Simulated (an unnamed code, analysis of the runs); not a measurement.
**Scatterers in a linear Au chain**

Which defect blocks the current most, and in which spin?

Main program and level: unnamed code; DFT PBEsol, plane waves, PAW; relaxation of a chain's period, in the first sound run; inputs show where later runs differ.

This is a report of a sequence of runs, with most program output left out.

## (1) Set-up

The cell holds 1 atom: 1 Au. Its edges and angles: a = 7.500 Å, b = 7.500 Å, c = 2.530 Å, α = 90.0°, β = 90.0°, γ = 90.0°. Vacuum lies along a and b. The structure's axis is c.

## (2) Relaxing the period

Band widths follow the bond lengths, so the chain is relaxed first. The atoms and the third cell vector are free; the box across stays fixed as vacuum. Moments are seeded so that a magnetic state can form if it lies lower. A Fermi-Dirac smearing is set since the result may be a metal. The pressure printed is a third of the stress's trace over the whole box, vacuum included; only the stress along the axis is relaxed.

File input.yaml:

```yaml
crystal:
  lattice:
    - [7.5, 0.0, 0.0]
    - [0.0, 7.5, 0.0]
    - [0.0, 0.0, 2.5296]
  atoms:
    - { symbol: Au, position: [0.5, 0.5, 0.0], spin: 0.5 }
magnetization:
  spin_polarized: true
kpoints:
  mp_grid: { grid: [1, 1, 32] }
scf:
  occupations: { method: fermi_dirac, width: 0.05 }
hamiltonian:
  xc: pbesol
relax:
  cell: { fix: [a, b, alpha, beta, gamma] }
  max_steps: 60
```

Run with:

```
$ dft run input.yaml --threads 4 --pin off --max-ram 8192MiB --backend cpu --events-out ev --progress --plain --runs-dir out
```

Wall time 3.3 s (4 threads of Arm Neoverse V2, shared host); peak memory 0.39 GiB; 10 s of CPU time.

Little changed from the start: no atom moved by 0.005 Å and no cell edge by 0.1 %.

This step gave:

| Property | Result |
| --- | --- |
| energy at zero smearing | -13005.1668 eV |
| cell length along the wire | 2.530 Å |

The cell's length comes to 2.530 Å with no moment.

## (3) The wire at its relaxed period

This step: DFT PBEsol, plane waves, PAW; channels and complex bands of a perfect chain (unnamed code).

At the relaxed period the Bloch states of the perfect chain are found at each energy: those that move forward count the open channels, and those that decay describe how a disturbance dies away inside the wire itself. An energy step of 0.035 eV is under the 0.039 eV that the program asks for its thermal average at 300 K.

input.yaml, the sections that differ from step 2:

```yaml
crystal:
  lattice:
    - [7.5, 0.0, 0.0]
    - [0.0, 7.5, 0.0]
    - [0.0, 0.0, 2.5296]
  atoms:
    - { symbol: Au, position: [0.5, 0.5, 0.0] }
output:
  transmission:
    e_range: [-2, 2]
    de: 0.035
    kmesh: [1, 1]
    reduced_basis: true
    leads: [[0, 0]]
# kpoints, scf, hamiltonian: as in step 2
# magnetization: removed
# relax: removed
```

Wall time 8.7 s (4 threads); peak memory 0.46 GiB.

Numbers from this step:

```
energy at zero smearing                                  : -13005.1669 eV
channels at the energy nearest the Fermi level, one spin : 1
conductance of the lead as this run defines it           : 1.853 G₀
band gap                                                 : 0 eV
```

The open channels of the lead, one spin by energy, zero at the Fermi level:

```tsv
energy (eV)	open channels of the lead, one spin
-2.000	3
-1.790	3
-1.615	3
-1.405	5
-1.195	6
-0.985	6
-0.810	4
-0.600	4
-0.390	4
-0.215	4
-0.005	1
0.205	1
0.415	1
0.590	1
0.800	1
1.010	1
1.185	1
1.395	1
1.605	1
1.815	1
```

The slowest values at each energy, most degenerate partners merged, listed up to 1.5 1/Å. Table of Im kz of the slowest decaying states by energy, zero at the Fermi level:

```tsv
energy (eV)	decay 1 (Å⁻¹)	decay 2 (Å⁻¹)	decay 3 (Å⁻¹)	decay 4 (Å⁻¹)
-2.000	0.568	0.621	0.624	1.49
-1.790	0.460	0.464	0.488	1.47
-1.615	0.215	0.222	0.406	1.45
-1.405	0.276	1.43	1.45	-
-1.195	1.41	1.43	-	-
-0.985	1.39	1.41	-	-
-0.810	0.332	0.333	1.37	1.40
-0.600	0.514	0.514	1.35	1.38
-0.390	0.626	0.626	1.33	1.36
-0.215	0.696	0.696	1.31	1.34
-0.005	0.0180	0.197	0.763	0.763
0.205	0.154	0.299	0.818	0.818
0.415	0.210	0.373	0.863	0.863
0.590	0.244	0.423	0.896	0.896
0.800	0.275	0.473	0.931	0.931
1.010	0.298	0.515	0.961	0.961
1.185	0.314	0.545	0.984	0.984
1.395	0.328	0.578	1.01	1.01
1.605	0.338	0.606	1.03	1.03
1.815	0.345	0.630	1.05	1.05
```

By hand: the program gives 2.5522 × 10^14 S/m² over the cell's cross-section of 56.25 Å² = 5.625 × 10^-19 m², so one cell conducts 1.436 × 10^-4 S. Divided by G0 = 2e²/h = 7.748 × 10^-5 S this is 1.85 G0, a resistance of 6.97 kΩ.

At the computed energy nearest the Fermi level there are 1 channel a spin, and the thermal average gives 1.85 G₀.

## (4) Relaxing the junction, 13 atoms

This step: DFT PBEsol, plane waves, PAW; relaxation of a junction in a chain, ends held (unnamed code).

System of this step: linear Au chain, two Au replaced by Na, 2 periods apart. The cell holds 13 atoms: 11 Au and 2 Na. Cell: a = 7.500 Å, b = 7.500 Å, c = 33.965 Å, α = 90.0°, β = 90.0°, γ = 90.0°. Regions: held atoms, 8 atoms (8 Au); free atoms, 5 atoms (3 Au and 2 Na). Vacuum lies along a and b. The structure's axis is c.

5 atoms at the defect are free to relax, while 8 stay where the perfect chain has them, so that the ends still repeat as a lead.

File input.yaml:

```yaml
crystal:
  lattice:
    - [7.5, 0.0, 0.0]
    - [0.0, 7.5, 0.0]
    - [0.0, 0.0, 33.9648]
  atoms:
    - { symbol: Au, position: [0.5, 0.5, 0.0] }
    - { symbol: Au, position: [0.5, 0.5, 0.074477106] }
    - { symbol: Au, position: [0.5, 0.5, 0.148954211] }
    - { symbol: Au, position: [0.5, 0.5, 0.223431317] }
    - { symbol: Au, position: [0.5, 0.5, 0.297908423] }
    - { symbol: Na, position: [0.5, 0.5, 0.380334935] }
    - { symbol: Au, position: [0.5, 0.5, 0.462761447] }
    - { symbol: Na, position: [0.5, 0.5, 0.545187959] }
    - { symbol: Au, position: [0.5, 0.5, 0.627614471] }
    - { symbol: Au, position: [0.5, 0.5, 0.702091577] }
    - { symbol: Au, position: [0.5, 0.5, 0.776568683] }
    - { symbol: Au, position: [0.5, 0.5, 0.851045789] }
    - { symbol: Au, position: [0.5, 0.5, 0.925522894] }
kpoints:
  mp_grid: { grid: [1, 1, 2] }
scf:
  occupations: { method: fermi_dirac, width: 0.05 }
hamiltonian:
  xc: pbesol
relax:
  constraints: [{ sites: [0, 1, 2, 3, 9, 10, 11, 12] }]
  f_tol: 0.03
  max_steps: 40
```

Wall time 23 s (4 threads); peak memory 2.5 GiB; 87 s of CPU time.

The steps of the relaxation:

```tsv
step	energy less that of the first step (eV)	largest force component (eV/Å)
1	0.0000	0.1652
2	-0.0056	0.0813
3	-0.0064	0.0133
```

The run keeps the 16 symmetry operations that it works with, so distortions that break them were not tested.

The atoms that moved most (Å):

```tsv
atom	dx	dy	dz	length
Na6	0.000	0.000	0.030	0.030
Na8	0.000	0.000	-0.030	0.030
Au5	0.000	0.000	0.022	0.022
Au9	0.000	0.000	-0.022	0.022
```

The relaxed structure:

```cif
data_structure
_symmetry_space_group_name_H-M 'P 1'
_symmetry_Int_Tables_number 1
_cell_length_a 7.5000
_cell_length_b 7.5000
_cell_length_c 33.9648
_cell_angle_alpha 90.000
_cell_angle_beta 90.000
_cell_angle_gamma 90.000
_cell_volume 1910.52
loop_
_atom_site_label
_atom_site_type_symbol
_atom_site_fract_x
_atom_site_fract_y
_atom_site_fract_z
_atom_site_occupancy
Au1 Au 0.50000 0.50000 0.00000 1
Au2 Au 0.50000 0.50000 0.07448 1
Au3 Au 0.50000 0.50000 0.14895 1
Au4 Au 0.50000 0.50000 0.22343 1
Au5 Au 0.50000 0.50000 0.29855 1
Na6 Na 0.50000 0.50000 0.38122 1
Au7 Au 0.50000 0.50000 0.46276 1
Na8 Na 0.50000 0.50000 0.54430 1
Au9 Au 0.50000 0.50000 0.62697 1
Au10 Au 0.50000 0.50000 0.70209 1
Au11 Au 0.50000 0.50000 0.77657 1
Au12 Au 0.50000 0.50000 0.85105 1
Au13 Au 0.50000 0.50000 0.92552 1
```

This step gave:

| Quantity | Value |
| --- | --- |
| energy at zero smearing | -146009.7884 eV |

The largest force component on a free atom ends at 0.013 eV/Å, under the limit of 0.03. The first Na ends nearest to Au at 2.77 Å and Au at 2.81 Å.

## (5) The open system, 13 atoms

This step: DFT PBEsol, plane waves, PAW; transmission of a junction in a chain (unnamed code).

The cell is now read as a scatterer between two semi-infinite leads, named by two sites one period apart. The scattering states in its self-consistent potential are matched to the leads' states at each energy. One point across is taken, as for a wire in vacuum.

File input.yaml:

```yaml
crystal:
  lattice:
    - [7.5, 0.0, 0.0]
    - [0.0, 7.5, 0.0]
    - [0.0, 0.0, 33.9648]
  atoms:
    - { symbol: Au, position: [0.5, 0.5, 1.0e-10] }
    - { symbol: Au, position: [0.5, 0.5, 0.0744771056] }
    - { symbol: Au, position: [0.5, 0.5, 0.1489542111] }
    - { symbol: Au, position: [0.5, 0.5, 0.2234313171] }
    - { symbol: Au, position: [0.5, 0.5, 0.2985526925] }
    - { symbol: Na, position: [0.5, 0.5, 0.3812191099] }
    - { symbol: Au, position: [0.5, 0.5, 0.4627614471] }
    - { symbol: Na, position: [0.5, 0.5, 0.5443037843] }
    - { symbol: Au, position: [0.5, 0.5, 0.6269702017] }
    - { symbol: Au, position: [0.5, 0.5, 0.7020915771] }
    - { symbol: Au, position: [0.5, 0.5, 0.7765686831] }
    - { symbol: Au, position: [0.5, 0.5, 0.8510457886] }
    - { symbol: Au, position: [0.5, 0.5, 0.9255228941] }
kpoints:
  mp_grid: { grid: [1, 1, 4] }
scf:
  occupations: { method: fermi_dirac, width: 0.05 }
hamiltonian:
  xc: pbesol
output:
  transmission:
    e_range: [-2, 2]
    de: 0.035
    kmesh: [1, 1]
    reduced_basis: true
    leads: [[12, 0]]
  dos: { projected: true, e_range: [-4, 3] }
  write_potential: true
  write_density: true
  volumetric_format: npy
  elf: true
```

The job ended after 70 s (4 threads; peak memory 3.4 GiB).

Numbers from this step:

```yaml
energy_at_zero_smearing: -146009.7894 eV
transmission_at_the_energy_nearest_the_fermi_level_one_spin: 0.01100
channels_at_the_energy_nearest_the_fermi_level_one_spin: 3
step_of_the_lead_s_hamiltonian: 59.2 meV
conductance_of_the_junction: 0.01103 G₀
```

The transmission, one spin by energy, zero at the Fermi level:

```tsv
energy (eV)	transmission, one spin
-2.00	0.0296
-1.90	0.00317
-1.79	0.00119
-1.69	6.1e-4
-1.58	3.5e-4
-1.48	1.9e-4
-1.37	8.8e-5
-1.23	7.7e-6
-1.12	0.00162
-1.02	0.0204
-0.92	0.154
-0.88	0.980
-0.81	0.0425
-0.70	0.00850
-0.60	0.00553
-0.49	0.00557
-0.39	0.00653
-0.28	0.00817
-0.18	0.0129
-0.07	0.0121
-0.01	0.0110
0.07	0.0103
0.17	0.00957
0.28	0.00927
0.38	0.00934
0.48	0.00975
0.59	0.0105
0.69	0.0117
0.80	0.0133
0.91	0.0155
1.01	0.0185
1.11	0.0226
1.22	0.0282
1.36	0.0390
1.47	0.0509
1.57	0.0678
1.68	0.0919
1.78	0.127
1.89	0.177
1.99	0.250
```

The open channels of the lead, one spin by energy, zero at the Fermi level:

```tsv
energy (eV)	open channels of the lead, one spin
-2.00	3
-1.90	3
-1.79	3
-1.69	3
-1.58	3
-1.48	5
-1.37	5
-1.23	5
-1.12	6
-1.02	6
-0.92	6
-0.81	4
-0.70	4
-0.60	4
-0.49	4
-0.39	4
-0.28	4
-0.18	4
-0.07	3
-0.01	3
0.07	1
0.17	1
0.28	1
0.38	1
0.48	1
0.59	1
0.69	1
0.80	1
0.91	1
1.01	1
1.11	1
1.22	1
1.36	1
1.47	1
1.57	1
1.68	1
1.78	1
1.89	1
1.99	1
```

Projected DOS an atom over height of the atomic layer and energy from the Fermi level. Layers: Au Au Au Au Au Na Au Na Au Au Au Au Au (hydrogen named only where alone); broadened by a Gaussian of 0.15 eV, since few k-points sample the long cell.

Values in states/eV, 22 rows by 13 columns, each cell a mean:
```
 0.4  0.0  0.3  0.5  0.1  0.3  0.1  0.3  0.1  0.5  0.3  0.0  0.4
 0.4  0.0  0.3  0.5  0.1  0.3  0.0  0.3  0.1  0.5  0.3  0.0  0.4
 0.1  0.0  0.0  0.1  0.0  0.0  0.0  0.0  0.0  0.1  0.0  0.0  0.1
 0.1  0.2  0.0  0.2  0.1  0.0  0.0  0.0  0.1  0.2  0.0  0.2  0.1
 0.3  0.8  0.1  0.6  0.4  0.2  0.1  0.2  0.4  0.6  0.1  0.8  0.3
 1.0  1.2  1.2  0.8  0.4  0.1  0.0  0.1  0.4  0.8  1.2  1.2  1.0
 2.7  2.8  4.5  2.5  1.3  0.1  0.1  0.1  1.3  2.5  4.5  2.8  2.7
 2.1  1.8  3.8  2.7  1.8  0.1  0.1  0.1  1.8  2.7  3.8  1.8  2.1
 3.2  1.6  3.2  3.2  2.7  0.1  1.4  0.1  2.7  3.2  3.2  1.6  3.2
 5.4  3.9  7.1  5.6  5.1  0.4  4.4  0.4  5.1  5.6  7.1  3.9  5.4
 7.3  6.9  5.7  7.3 10.3  0.2  8.0  0.2 10.3  7.3  5.7  6.9  7.3
 6.0  8.0  4.1  6.7  8.2  0.0 11.2  0.0  8.2  6.7  4.1  8.0  6.0
 3.6  4.5  2.8  2.6  3.7  0.0 10.9  0.0  3.7  2.6  2.8  4.5  3.6
 1.7  1.3  1.9  0.4  2.5  0.1  5.8  0.1  2.5  0.4  1.9  1.3  1.7
 1.1  1.1  1.1  0.7  1.9  0.1  3.9  0.1  1.9  0.7  1.1  1.1  1.1
 1.0  1.6  0.4  2.0  1.8  0.0  0.7  0.0  1.8  2.0  0.4  1.6  1.0
 1.6  1.2  1.7  2.8  1.9  0.0  0.0  0.0  1.9  2.8  1.7  1.2  1.6
 2.1  2.5  2.9  2.1  1.5  0.0  0.0  0.0  1.5  2.1  2.9  2.5  2.1
 2.2  2.1  1.4  0.7  0.3  0.0  0.0  0.0  0.3  0.7  1.4  2.1  2.2
 0.5  0.6  0.2  0.3  0.2  0.0  0.0  0.0  0.2  0.3  0.2  0.6  0.5
 0.3  0.8  0.0  0.6  0.7  0.0  0.0  0.0  0.7  0.6  0.0  0.8  0.3
 0.1  0.3  0.0  0.2  0.3  0.0  0.0  0.0  0.3  0.2  0.0  0.3  0.1
```
Columns: height of the atomic layer (Å) from 3.4e-9 to 31.4 (not evenly spaced); rows upwards: energy from the Fermi level (eV) from -3.98 to 1.47.

ELF in the ca plane at fractional y = 0.500, with atoms of Au and Na within 0.2 Å of it. It is the smooth field of the valence electrons, not physical close to the nuclei.

Values, 11 rows by 16 columns, each cell a mean:
```
0.00 0.02 0.01 0.00 0.01 0.00 0.04 0.05 0.01 0.00 0.01 0.10 0.39 0.07 0.01 0.00
0.02 0.06 0.04 0.02 0.04 0.02 0.08 0.12 0.05 0.00 0.04 0.15 0.20 0.14 0.03 0.01
0.07 0.18 0.13 0.09 0.15 0.08 0.20 0.24 0.13 0.01 0.11 0.27 0.29 0.26 0.08 0.01
0.18 0.33 0.25 0.22 0.31 0.19 0.32 0.33 0.17 0.03 0.11 0.35 0.36 0.34 0.07 0.03
0.26 0.52 0.38 0.36 0.53 0.27 0.50 0.44 0.15 0.47 0.20 0.40 0.54 0.36 0.23 0.42
0.30 0.64 0.44 0.42 0.65 0.30 0.61 0.50 0.17 0.45 0.29 0.43 0.66 0.38 0.32 0.44
0.24 0.46 0.34 0.32 0.46 0.25 0.44 0.40 0.15 0.34 0.14 0.38 0.47 0.36 0.16 0.30
0.15 0.29 0.22 0.18 0.26 0.16 0.28 0.31 0.17 0.01 0.12 0.33 0.34 0.33 0.08 0.01
0.05 0.14 0.09 0.06 0.11 0.06 0.16 0.20 0.11 0.01 0.09 0.24 0.26 0.23 0.07 0.01
0.01 0.04 0.02 0.01 0.02 0.01 0.07 0.09 0.03 0.00 0.03 0.13 0.20 0.11 0.02 0.00
0.00 0.01 0.01 0.00 0.01 0.00 0.03 0.03 0.00 0.00 0.01 0.10 0.56 0.07 0.00 0.00
```
Columns run along c (16.0 Å, from fractional 0.10 to 0.58 of the cell), rows up along a (7.5 Å). Atoms in or near the plane, at fractional coordinates: Au at (0.15, 0.50), Au at (0.22, 0.50), Au at (0.30, 0.50), Na at (0.38, 0.50), Au at (0.46, 0.50), Na at (0.54, 0.50).

Valence density in the ca plane at fractional y = 0.500, with atoms of Au and Na within 0.2 Å of it. It is the smooth field of the valence electrons, not physical close to the nuclei.

Values in e/Å³, 11 rows by 16 columns, each cell a mean:
```
 0  0  0  0  0  0  0  0  0  0  0  0  0  0  0  0
 0  0  0  0  0  0  0  0  0  0  0  0  0  0  0  0
 0  0  0  0  0  0  0  0  0  0  0  0  0  0  0  0
 0  0  0  0  0  0  0  0  0  0  0  0  0  0  0  0
 1  4  2  2  5  1  4  2  0  3  0  1  5  1  1  3
 1  9  4  3 10  1  9  5  0 11  1  2 11  1  3  9
 0  2  1  1  3  0  2  1  0  1  0  1  3  0  0  1
 0  0  0  0  0  0  0  0  0  0  0  0  0  0  0  0
 0  0  0  0  0  0  0  0  0  0  0  0  0  0  0  0
 0  0  0  0  0  0  0  0  0  0  0  0  0  0  0  0
 0  0  0  0  0  0  0  0  0  0  0  0  0  0  0  0
```
Columns run along c (16.0 Å, from fractional 0.10 to 0.58 of the cell), rows up along a (7.5 Å). Atoms in or near the plane, at fractional coordinates: Au at (0.15, 0.50), Au at (0.22, 0.50), Au at (0.30, 0.50), Na at (0.38, 0.50), Au at (0.46, 0.50), Na at (0.54, 0.50).

Electrostatic potential energy in the ca plane at fractional y = 0.500, with atoms of Au and Na within 0.2 Å of it. With pseudopotentials it is smooth inside the atoms' cores, unlike the true potential.

Values in eV, 11 rows by 16 columns, each cell a mean:
```
  3   3   3   3   3   3   3   2   2   1   1   2   2   2   1   1
  3   3   3   3   3   3   3   2   1   1   1   2   2   2   1   1
  3   3   3   3   3   3   2   2   1   0   0   2   2   2   0   0
  1  -2   0   0  -3   1  -2  -1   0  -3  -1   0  -3   0  -2  -3
 -7 -37 -20 -18 -38  -7 -34 -24  -4 -25  -8 -13 -40  -8 -11 -23
-15 -49 -32 -29 -50 -14 -47 -36  -6 -46 -16 -22 -50 -16 -22 -41
 -4 -25 -12 -11 -26  -3 -23 -15  -3 -14  -5  -7 -28  -5  -7 -13
  2   1   2   2   0   2   1   1   0  -2  -1   1   0   1  -1  -2
  3   3   3   3   3   3   3   2   1   0   1   2   2   2   1   0
  3   3   3   3   3   3   3   2   2   1   1   2   2   2   1   1
  3   3   3   3   3   3   3   2   2   1   1   2   2   2   1   1
```
Columns run along c (16.0 Å, from fractional 0.10 to 0.58 of the cell; values clipped at the 3rd and 97th percentile), rows up along a (7.5 Å). Atoms in or near the plane, at fractional coordinates: Au at (0.15, 0.50), Au at (0.22, 0.50), Au at (0.30, 0.50), Na at (0.38, 0.50), Au at (0.46, 0.50), Na at (0.54, 0.50).

By hand: the program gives 1.5192 × 10^12 S/m² over the cell's cross-section of 56.25 Å² = 5.625 × 10^-19 m², so one cell conducts 8.546 × 10^-7 S. Divided by G0 = 2e²/h = 7.748 × 10^-5 S this is 0.0110 G0, a resistance of 1170 kΩ.

The conductance is 0.0110 G₀, with 3 channels a spin open in the lead. The lead's Hamiltonian steps by 59.2 meV, which the program calls too much for a lead. The largest term of the program's error estimate is 15 %.

## (6) Landauer integrals

This step: Landauer integrals over the computed T(E), interpolated linearly between its energies (analysis of the runs above).

Conductance and thermopower are moments of T(E) over the thermal window; sliding the window along E stands for a gate that leaves T(E) rigid.

Numbers from this step:

```
conductance at 300 K, interpolated from T(E) : 0.01104 G₀
thermopower at 300 K                         : 9.169 μV/K
Lorenz number over L0                        : 1.023
```

T(E) held rigid; rough near sharp steps of T(E). Table of conductance at 300 K by shift of the leads' level:

shift of the leads' level (eV), log10 conductance at 300 K (G₀) and a bar from the least value:
```
    -1.15       -2.7 
    -1.00       -1.3 ##################
    -0.90       -0.5 ##############################
    -0.75       -1.5 ################
    -0.60       -2.2 ######
    -0.50       -2.2 ######
    -0.35       -2.1 #######
    -0.20       -1.9 ##########
    -0.10       -1.9 ###########
     0.05       -2.0 ##########
     0.20       -2.0 #########
     0.30       -2.0 #########
     0.45       -2.0 #########
     0.60       -2.0 ##########
     0.70       -1.9 ##########
     0.85       -1.8 ###########
     1.00       -1.7 #############
     1.10       -1.7 ##############
     1.25       -1.5 ################
     1.40       -1.4 ##################
     1.50       -1.2 ###################
     1.65       -1.1 ######################
```

T(E) held rigid; rough near sharp steps of T(E). Table of thermopower at 300 K by shift of the leads' level:

```tsv
shift of the leads' level (eV)	thermopower at 300 K (μV/K)
-1.15	-240
-1.05	-171
-0.95	-146
-0.85	71.0
-0.75	213
-0.65	72.7
-0.55	3.75
-0.45	-10.3
-0.40	-13.3
-0.30	-20.9
-0.20	-26.5
-0.10	10.5
0.00	9.17
0.10	5.50
0.20	2.79
0.30	0.202
0.40	-2.23
0.50	-4.46
0.60	-6.48
0.70	-8.33
0.80	-10.0
0.90	-11.6
0.95	-12.4
1.05	-13.9
1.15	-15.3
1.25	-16.6
1.35	-18.0
1.45	-19.3
1.55	-20.6
1.65	-21.7
```

The two levels move by half the bias each and T(E) is held rigid. The current from the zero-bias T(E) by bias:

```tsv
bias (V)	current from the zero-bias T(E) (μA)
0.000	0
0.100	0.0858
0.200	0.174
0.300	0.264
0.400	0.351
0.500	0.428
0.600	0.498
0.700	0.563
0.800	0.626
0.900	0.687
1.000	0.747
1.100	0.807
1.200	0.870
1.300	0.937
1.400	1.02
1.500	1.14
1.600	1.44
1.700	2.29
1.800	3.78
1.900	4.81
2.000	5.23
```

By hand, Mott's formula: S = −(π²k²T/3e) d ln T/dE, and π²k²T/3e = 7.33 μV/K × eV at 300 K. The computed T is 0.0121 at -0.075 eV and 0.0103 at +0.065 eV, so d ln T/dE ≈ -1.19 per eV and S ≈ 8.71 μV/K, against 9.17 from the integrals.

The thermopower is 9.17 μV/K. The Lorenz ratio is 1.02, where the Wiedemann-Franz law gives 1. Moving the level by up to 0.1 eV either way gives 5.5 to 12 μV/K.

(Continued in part 2 of 2.)

[Logs are printed without paths, hosts, clocks, repeated set-up lines and the standing remarks that a program may print on its own settings, such as how far it seeks lower states.]

[Hosts, paths, dates, database ids (printed as entryN), source tags and the programs' standing remarks are cut or masked in the printed files.]
